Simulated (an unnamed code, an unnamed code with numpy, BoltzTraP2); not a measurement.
## CsCuI2 (invented, CuAu-ordered zincblende type): Seebeck coefficient, 300 K against p-type doping, fitted and tested on a withheld row

System: CsCuI2 (invented, CuAu-ordered zincblende type), 1 Cs, 1 Cu and 2 I in the cell, space group P-4m2. Cell as run: a = 4.761, b = 4.761, c = 8.215 Å, angles 90.0, 90.0, 90.0°, 4 atoms. From the study “Carriers in CsCuI2 (invented, CuAu-ordered zincblende type)”.

Method: DFT PBE, scalar-relativistic, plane waves, PAW (unnamed code). Settings shared by all rows: cutoff 420 eV. Semilocal functionals usually give gaps that are too small, and light masses that are too light along with them. Spin–orbit coupling is left out, which can shift and split bands of the heavier elements. The structure was built on a prototype and is not known to exist; its stability against other structures was not tested.

Boltzmann transport in rigid bands with a constant relaxation time, without phonon drag. Mean of the diagonal.

Results; the value marked ? is withheld:

```csv
p-type doping (cm⁻³),"Seebeck coefficient, 300 K (μV/K)"
1.000e17,900.4
1.000e18,702.0
3.000e18,607.4
1.000e19,504.0
3.000e19,410.1
1.000e20,?
3.000e20,221.5
1.000e21,137.5
```

Q: What Seebeck coefficient, 300 K should the row at p-type doping = 1.000e20 cm⁻³ hold? Fit a suitable law to the other rows.

**Law.** For a non-degenerate semiconductor the Seebeck coefficient moves by (k/e) ln 10 = 198 μV/K for each decade of carriers, a straight line in log10 n. Only rows with |S| over 200 μV/K (a picked bound, near the onset of degeneracy) and past any maximum of |S| are used. In symbols, S = c0 + c1 log10 n, with Seebeck coefficient, 300 K in μV/K.

**Fit.** Least squares on 6 rows: the means are 18.7385 for log10 n and 557.567 for the value; the sums about the means are Sxx = 7.27229 and Sxy = -1422.87. So c1 = Sxy/Sxx = -195.657 and c0 = 557.567 − c1 × 18.7385 = 4223.88.

```csv
p-type doping (cm⁻³),log10 n,computed,fit,computed − fit
1.000e17,17,900.4,897.71,2.69
1.000e18,18,702.0,702.05,-0.05
3.000e18,18.477,607.4,608.73,-1.33
1.000e19,19,504.0,506.40,-2.40
3.000e19,19.477,410.1,413.07,-2.97
3.000e20,20.477,221.5,217.41,4.09
```

The slope is -196 μV/K a decade, 99 % of the non-degenerate 198.

**Prediction.** At p-type doping = 1.000e20 cm⁻³, log10 n = 20, so the law predicts 310.74 μV/K. The computed value is 309.1 μV/K, 1.64 below the prediction (0.5 % of it). The row lies between fitted rows, so this is an interpolation. The miss is smaller than the rms residual of the fit, 2.59.

Wall times in the study that this comes from, which may hold more runs than are used here (unnamed code, PBE, CsCuI2, 4 atoms, cutoff 420 eV), all on 2 threads of Intel Xeon Platinum 8259CL at 2.50GHz (Skylake/Cascade Lake), shared host:

| run | k-mesh | dense mesh | runs | wall time |
| --- | --- | --- | --- | --- |
| SCF | 4×4×4 | – | 1 | 8.7 s |
| cell relaxation | 4×4×4 | – | 1 | 1.7 min |
| cell relaxation | 6×6×4 | – | 2 | 43 to 60 s each |
| SCF, dense-mesh levels and bands, from a saved state | 6×6×4 | 12×12×8 | 1 | 60 s |
| SCF and states at listed k-points, from a saved state | 6×6×4 | – | 3 | 15 to 49 s each |

[Launcher and loader lines and one remark on files are left out of these logs.]

[Logs are printed without paths, hosts, clocks, repeated set-up lines and the standing remarks that a program may print on its own settings, such as how far it seeks lower states.]

[Hosts, paths, dates, database ids (printed as entryN), source tags and the programs' standing remarks are cut or masked in the printed files.]
